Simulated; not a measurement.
# Pd-Re stack of (100) layers: phonons along a line and the smearing

Aim: see how the phonons of Pd-Re stack of (100) layers along the first symmetry line respond to the electronic smearing. The first relaxation steps of the session are not shown, so no cell shown is the starting entry, unless a step says so.

Calculated with an electronic-structure code; DFT PBE, scalar-relativistic, plane waves, PAW; PAW set soft_1.

## 1. The cell after earlier relaxation steps

The cell holds 2 atoms: 1 Pd and 1 Re. Cell: a = 2.623 Å, b = 2.623 Å, c = 27.689 Å, α = 90.0°, β = 90.0°, γ = 90.0°. Vacuum lies along c.

## 2. Relaxing tightly for phonons

Residual forces and stress shift phonon frequencies, so the cell is relaxed again, with tight thresholds and the mesh and smearing of this input. Earlier relaxation steps are not shown.

The input, input.yaml:

```yaml
crystal:
  lattice:
    - [2.623171749, 0.0, 0.0]
    - [0.0, 2.623171749, 0.0]
    - [0.0, 0.0, 27.6888403229]
  atoms:
    - { symbol: Pd, position: [0.0, 0.0, 0.1980860919] }
    - { symbol: Re, position: [0.5, 0.5, 0.2694098324] }
  periodic: [true, true, false]
kpoints:
  mp_grid: { grid: [12, 12, 1] }
hamiltonian:
  xc: pbe
  pseudopotentials: { kind: paw, paw: { folder: soft_1 } }
scf:
  occupations: { method: methfessel_paxton, width: 0.2 }
output:
  forces: true
  stress: true
  eigenvalues: true
  write_density: true
  write_potential: true
  elf: true
  volumetric_format: npy
relax:
  adjacent_minimum: "off"
  f_tol: 0.001
  max_steps: 60
  cell: { stress_2d_tol: 0.002 }
```

On the command line:

```
dft run input.yaml --threads 4 --pin off --max-ram 12288MiB --backend cpu --events-out ev --progress --plain --runs-dir out
```

Numbers of over 12 decimals in the logs are rounded to 6 here.

Log:

```text
[the first part of the log is left out]
  E_hartree    = 41401.220221
  E_xc         = -492.221510
  E_vxc        = -461.443912  (∫ρ·V_xc dr)
  E_paw        = -12516.146291  (= ΣΔE_a)
  E_vpaw       = -579.140576  (= ΣTr[D̂ρ^β])
  E_aug_tail   = 0.000283  (compensation charges beyond the density's cutoff)
  E_ewald      = 36625.818351
  E_smearing   = -0.010011  (= −TS)
  E_closure    = -0.000000  (closes the sum)
  Σ components = -17839.728217   (vs F -17839.728217, Δ=0.00e0)
--- Forces (eV/Å), atoms counted from 1 ---
  atom   1  Pd     0.00000000     0.00000000     0.00001789
  atom   2  Re     0.00000000     0.00000000    -0.00001777
  max |Σ_I F_I| component: 1.16e-7 eV/Å
--- 2D stress c σ (N/m, compression-positive) ---
       -0.000735       0.000000      -0.000000
        0.000000      -0.000735      -0.000000
       -0.000000      -0.000000      -0.000000
  P = ½ c Tr σ = -0.0007 N/m
--- Band table (eV; the first three rows and the last of 28) ---
  k-point 0: bands = ["-89.4161", "-85.1985", "-55.1295", "-54.9858", "-54.9858", "-47.0558", "-46.5272", "-46.5272", "-12.8013", "-10.7754", "-10.4513", "-8.9651", "-7.0372", "-6.9359", "-6.9359", "-6.0333", "-5.6603", "-3.7181", "-3.0581", "-3.0581", "-1.5814"]
  k-point 1: bands = ["-89.4137", "-85.1938", "-55.1270", "-55.0108", "-54.9838", "-47.0487", "-46.5974", "-46.5213", "-12.5824", "-10.6294", "-10.2968", "-8.8220", "-7.2887", "-6.9514", "-6.9178", "-5.8073", "-5.7920", "-4.3579", "-3.0220", "-2.3653", "-1.8451"]
  k-point 2: bands = ["-89.4073", "-85.1809", "-55.1202", "-55.0785", "-54.9781", "-47.0293", "-46.7862", "-46.5053", "-12.0192", "-10.3923", "-9.7209", "-8.4170", "-7.7237", "-6.9376", "-6.8753", "-6.1232", "-5.7214", "-4.6534", "-2.9516", "-2.4756", "-1.4688"]
  k-point 27: bands = ["-89.3466", "-85.0585", "-55.3100", "-55.3100", "-55.0525", "-47.3962", "-47.3962", "-46.8487", "-10.8254", "-10.4771", "-9.7761", "-9.7761", "-5.9408", "-5.7532", "-5.7532", "-4.4561", "-3.6097", "0.7947", "0.8236", "0.8236", "5.6281"]
--- Relaxed structure (3 steps of the walk, 3 accepted, 1 SCFs on fresh bases) ---
  F+E_penalty+E_count = -17839.72821685 eV   max|allowed force component| = 1.783e-5 eV/Å   (the final SCF, on the basis selected at the relaxed cell)
  cell:  # Å, volume = 190.5091 Å³
    - [2.623044, 0, 0]
    - [0, 2.623044, 0]
    - [0, 0, 27.6888403229]
  atoms:
    - { symbol: Pd, position: [0, 0, 0.198077] }
    - { symbol: Re, position: [0.5, 0.5, 0.269419] }
```

Run time: 20 s. Hardware: 4 threads of Arm Neoverse V1, shared host; peak memory 0.52 GiB; 77 s of CPU time.

Little changed from the start: no atom moved by 0.005 Å and no cell edge by 0.1 %.

This step gave:

```yaml
metallic_on_mesh: yes
gap_on_the_k_mesh: 0 eV
```

ELF in the ca plane at fractional y = 0.500, with atoms of Re within 0.2 Å of it. It is the smooth field of the valence electrons, not physical close to the nuclei.

Ten even steps from '0' (0.00) to '9' (0.71), each cell a mean:
```
00000000000123323344555554210000000000000000
00000000000122223335885333210000000000000000
00000000000112233348998422100000000000000000
00000000000112233369789521100000000000000000
00000000000112233359899421100000000000000000
00000000000122233347996322110000000000000000
00000000000122323334665443210000000000000000
00000000000123323344566765310000000000000000
```
Columns run along c (16.0 Å, from fractional 0.00 to 0.58 of the cell), rows up along a (2.6 Å). Atoms in or near the plane, at fractional coordinates: Re at (0.27, 0.50).

Electrostatic potential energy in the ca plane at fractional y = 0.500, with atoms of Re within 0.2 Å of it. With pseudopotentials it is smooth inside the atoms' cores, unlike the true potential.

Values in eV, 5 rows by 16 columns, each cell a mean:
```
 -1  -1  -1  -1  -2  -5  -7 -24  -8   0   0   1   1   1   1   1
 -1  -1  -1  -1  -1  -3 -16 -58 -25  -1   0   1   1   1   1   1
 -1  -1  -1  -1  -1  -2 -21 -61 -32  -1   0   1   1   1   1   1
 -1  -1  -1  -1  -1  -3 -12 -50 -19  -1   0   1   1   1   1   1
 -1  -1  -1  -1  -2  -6  -6 -14  -5   0   0   1   1   1   1   1
```
Columns run along c (16.0 Å, from fractional 0.00 to 0.58 of the cell; values clipped at the 3rd and 97th percentile), rows up along a (2.6 Å). Atoms in or near the plane, at fractional coordinates: Re at (0.27, 0.50).

Valence density in the ca plane at fractional y = 0.500, with atoms of Re within 0.2 Å of it. It is the smooth field of the valence electrons, not physical close to the nuclei.

Ten steps, logarithmic in the rise over the least value, from '0' (0.0 e/Å³) to '9' (6.9 e/Å³), each cell a mean:
```
00000000000012333334554311000000000000000000
00000000000012333346776321000000000000000000
00000000000011223368997421000000000000000000
00000000000011223469998521000000000000000000
00000000000011223368998521000000000000000000
00000000000012233357886421000000000000000000
00000000000012333345664321000000000000000000
00000000000112333334444211000000000000000000
```
Columns run along c (16.0 Å, from fractional 0.00 to 0.58 of the cell), rows up along a (2.6 Å). Atoms in or near the plane, at fractional coordinates: Re at (0.27, 0.50).

## 3. Phonons along a line: Fermi–Dirac smearing of 0.1 eV

Each wavevector is solved by itself, so no interpolation smooths a dip of the branch.

The input, input.yaml:

```yaml
crystal:
  lattice:
    - [2.6230435308, 0.0, 0.0]
    - [0.0, 2.6230435308, 0.0]
    - [0.0, 0.0, 27.6888403229]
  atoms:
    - { symbol: Pd, position: [0.0, 0.0, 0.1980767526] }
    - { symbol: Re, position: [0.5, 0.5, 0.2694191717] }
  periodic: [true, true, false]
kpoints:
  mp_grid: { grid: [20, 20, 1] }
hamiltonian:
  xc: pbe
  pseudopotentials: { kind: paw, paw: { folder: soft_1 } }
scf:
  occupations: { method: fermi_dirac, width: 0.1 }
output:
  eigenvalues: true
phonons:
  method: dfpt
  qpoints: [[0, 0, 0], [0.0, 0.25, 0.0], [0.0, 0.5, 0.0]]
```

Log:

```text
[...]
Crystal: 2 atoms, lattice volume = 190.509 Å³
Basis set: ecut = 420 eV, 3753 PW (Γ), exchange–correlation on 36×36×384 points (8 copies of the dense FFT grid, shifted against one another)
Bands: 21, of which v1, the nominal top of the filled ones, is band 17 counted from 1 (16 counted from 0)
Symmetry: 8 space group operations
k-points: 66 of 400
[...]
SCF iter   1: F=—  HF=-17845.685356 eV  |F-HF|=—  |Δ(HF+E_count)|=         —  Δρ=1.41e-1  dr2=1.84e2  ethr=3.10e-3  ⟨swp⟩=13.5  Hψ=11844  notcnv=0
[...]
SCF iter  13: F=-17839.769068 eV  HF=-17839.769068 eV  |F-HF|=6.15e-10  |Δ(HF+E_count)|=   3.66e-9  Δρ=5.92e-8  dr2=4.44e-12  ethr=1.00e-12  ⟨swp⟩=17.9  Hψ=13405  notcnv=0
SCF 1 converged in 13 iterations: F = -17839.769068 eV  dr2 = 4.44e-12
[...]
NSCF: frozen V_eff on 66 k-points
WARN: eigensolver did not converge (k=8): 1 band(s) unlocked after 2 eigensolves, warm-restarted (20 sweeps on the last) at ethr=1.37e-12 eV (storage-precision floor; scheduled 1.00e-12 eV) (lowest unlocked band 20, counted from 0; max residual 1.46e-5 eV among the unlocked bands, 1.46e-5 eV over every band; other slots of this pass that fall short are told together in one closing line; warning suppressed until the next SCF loop or pass starts)
WARN: eigensolver did not converge in 28 slots of this pass, the one above among them; of largest residual over every band (k=64): 1 band(s) unlocked (lowest unlocked band 20, counted from 0; max residual 3.65e-2 eV among the unlocked bands, 3.65e-2 eV over every band); of lowest unlocked band (k=8): band 20
[...]
DFPT response loops at q = (0, 0, 0) (fractional): preconditioner auto → none (partly filled bands, converged f_vac=0.774); β = 0.50; Broyden in place of MSR1
[...]
SCF converged after 13 iterations
Free energy (F): -17839.769068 eV
[...]
Internal energy: -17839.691219 eV  (E = F + TS)
E sigma→0 (E₀):  -17839.730144 eV
Entropy (-TS):   -0.077850 eV (-38.925 meV/atom)
Fermi energy:    -4.934244 eV
[...]
--- Band table (eV; the first three rows and the last of 66) ---
  k-point 0: bands = [... 13 lower, -6.9666, -6.9666, -6.0605, -5.6884, -3.7381, -3.0987, -3.0987, -1.6331]
  k-point 1: bands = [... 13 lower, -6.9878, -6.9598, -5.9595, -5.7372, -4.0750, -3.0850, -2.7491, -1.7315]
  k-point 2: bands = [... 13 lower, -6.9776, -6.9411, -5.8743, -5.7799, -4.5186, -3.0489, -2.2146, -2.0033]
  k-point 65: bands = [... 13 lower, -5.7887, -5.7887, -4.4841, -3.6447, 0.7398, 0.7898, 0.7898, 5.5950]
--- Phonons (Γ-DFPT): 4 representative perturbations + reference (Σ response iterations 21) ---
  ASR residual: 1.022e-3 → 0.000e0 eV/Å²; symmetrization residual: 6.092e-5 eV/Å²
  ASR residual per site (eV/Å²): 7.44e-5 1.02e-3
  Γ frequencies (cm⁻¹): 0.00 0.00 0.00 113.59 113.59 165.80
  non-analytic LO–TO correction: not included (Born effective charges unavailable; polar crystals: no LO–TO splitting at Γ)
--- Phonons (arbitrary-q DFPT): 3 explicit q-points ---
  q = [0, 0, 0] (of the zone-centre solve; hermiticity 1.78e-5, symmetrization 2.19e-12): -0.00 -0.00 0.00 113.59 113.59 165.80
  q = [0, 0.25, 0] (6 solved perturbations on 220 of 400 k-point pairs; hermiticity 7.63e-6, symmetrization 4.43e-9): -26.34 49.46 91.09 93.32 163.04 190.70
[...]
sum rule: each row above includes the acoustic sum rule's correction from the zone centre's row sums; it moved no ω² by more than (1.22 cm⁻¹)²
```

Run time: 5.7 min. Hardware: 4 threads; peak memory 2 GiB; 23 min of CPU time.

Each wavevector solved by linear response. Table of frequency by |q| along the line:

| \|q\| along the line (Å⁻¹) | mode 1 (cm⁻¹) | mode 2 (cm⁻¹) | mode 3 (cm⁻¹) | mode 4 (cm⁻¹) | mode 5 (cm⁻¹) | mode 6 (cm⁻¹) |
| --- | --- | --- | --- | --- | --- | --- |
| 0.000 | 0 | 0 | 0 | 114 | 114 | 166 |
| 0.599 | -26.3 | 49.5 | 91.1 | 93.3 | 163 | 191 |
| 1.198 | -64.7 | 10.9 | 62.5 | 112 | 158 | 249 |

## 4. Wavevectors along a line: Fermi–Dirac smearing of 0.25 eV

The smearing blurs the Fermi surface that screens the phonons; a Fermi–Dirac width is an electronic temperature.

Changes to input.yaml since step 3:

```diff
@@ -15,3 +15,3 @@
 scf:
-  occupations: { method: fermi_dirac, width: 0.1 }
+  occupations: { method: fermi_dirac, width: 0.25 }
 output:
```

Wider smearing eases the sum over k-points of a metal but moves the result away from its zero-temperature value.

Log:

```text
band count auto-derived: 23 (N_el = 33.0; filled up to band 17; 21 by the electrons, moments and atoms)
[...]
Crystal: 2 atoms, lattice volume = 190.509 Å³
Basis set: ecut = 420 eV, 3753 PW (Γ), exchange–correlation on 36×36×384 points (8 copies of the dense FFT grid, shifted against one another)
Bands: 23, of which v1, the nominal top of the filled ones, is band 17 counted from 1 (16 counted from 0)
Symmetry: 8 space group operations
k-points: 66 of 400
[...]
SCF iter   1: F=—  HF=-17845.999389 eV  |F-HF|=—  |Δ(HF+E_count)|=         —  Δρ=1.40e-1  dr2=1.81e2  ethr=3.10e-3  ⟨swp⟩=13.3  Hψ=12704  notcnv=0
[...]
SCF iter  13: F=-17839.970769 eV  HF=-17839.970769 eV  |F-HF|=4.26e-10  |Δ(HF+E_count)|=   2.05e-9  Δρ=7.89e-8  dr2=8.49e-12  ethr=1.00e-12  ⟨swp⟩=17.6  Hψ=15576  notcnv=0
SCF 1 converged in 13 iterations: F = -17839.970769 eV  dr2 = 8.49e-12
[...]
SCF converged after 13 iterations
Free energy (F): -17839.970769 eV
[...]
Internal energy: -17839.492304 eV  (E = F + TS)
E sigma→0 (E₀):  -17839.731537 eV
Entropy (-TS):   -0.478465 eV (-239.233 meV/atom)
Fermi energy:    -4.989977 eV
[...]
--- Band table (eV; the first three rows and the last of 66) ---
  k-point 0: bands = [... 13 lower, -7.0527, -7.0527, -6.1050, -5.7807, -3.7745, -3.1321, -3.1321, -1.6501 (-1.6501°), ... 2 higher]
  k-point 1: bands = [... 13 lower, -7.0611, -7.0459, -6.0082, -5.8293, -4.1074, -3.1183, -2.7852, -1.7489 (-1.7489°), ... 2 higher]
  k-point 2: bands = [... 13 lower, -7.0462, -7.0273, -5.9657, -5.8344, -4.5466, -3.0821, -2.2521, -2.0215 (-2.0215°), ... 2 higher]
  k-point 65: bands = [... 13 lower, -5.8415, -5.8415, -4.5786, -3.6813, 0.7232, 0.7403, 0.7403, 5.5322, ... 2 higher]
  ° read free of the cell's end (the report's vacuum.weakly_bound_levels)
[...]
ASR residual: 1.332e-3 → 0.000e0 eV/Å²; symmetrization residual: 1.702e-5 eV/Å²
  ASR residual per site (eV/Å²): 2.56e-4 1.33e-3
  Γ frequencies (cm⁻¹): 0.00 0.00 0.00 114.17 114.17 168.49
[...]
--- Phonons (arbitrary-q DFPT): 3 explicit q-points ---
[...]
```

The job ended after 6.2 min (4 threads; peak memory 2.1 GiB; 24 min of CPU time).

Each wavevector solved by linear response. The frequency by |q| along the line:

| \|q\| along the line (Å⁻¹) | mode 1 (cm⁻¹) | mode 2 (cm⁻¹) | mode 3 (cm⁻¹) | mode 4 (cm⁻¹) | mode 5 (cm⁻¹) | mode 6 (cm⁻¹) |
| --- | --- | --- | --- | --- | --- | --- |
| 0.000 | 0 | 0 | 0 | 114 | 114 | 168 |
| 0.599 | -31 | 47.9 | 94.0 | 99.0 | 169 | 192 |
| 1.198 | -54.2 | 39.1 | 65.7 | 99.6 | 157 | 249 |

Against step 3 (now smearing width 0.25 eV), the free energy moves by -100.9 meV an atom.

(Part 1 of 2 ends here.)

[Logs are printed without paths, hosts, clocks, repeated set-up lines and the standing remarks that a program may print on its own settings, such as how far it seeks lower states.]

[Hosts, paths, dates, database ids (printed as entryN), source tags and the programs' standing remarks are cut or masked in the printed files.]
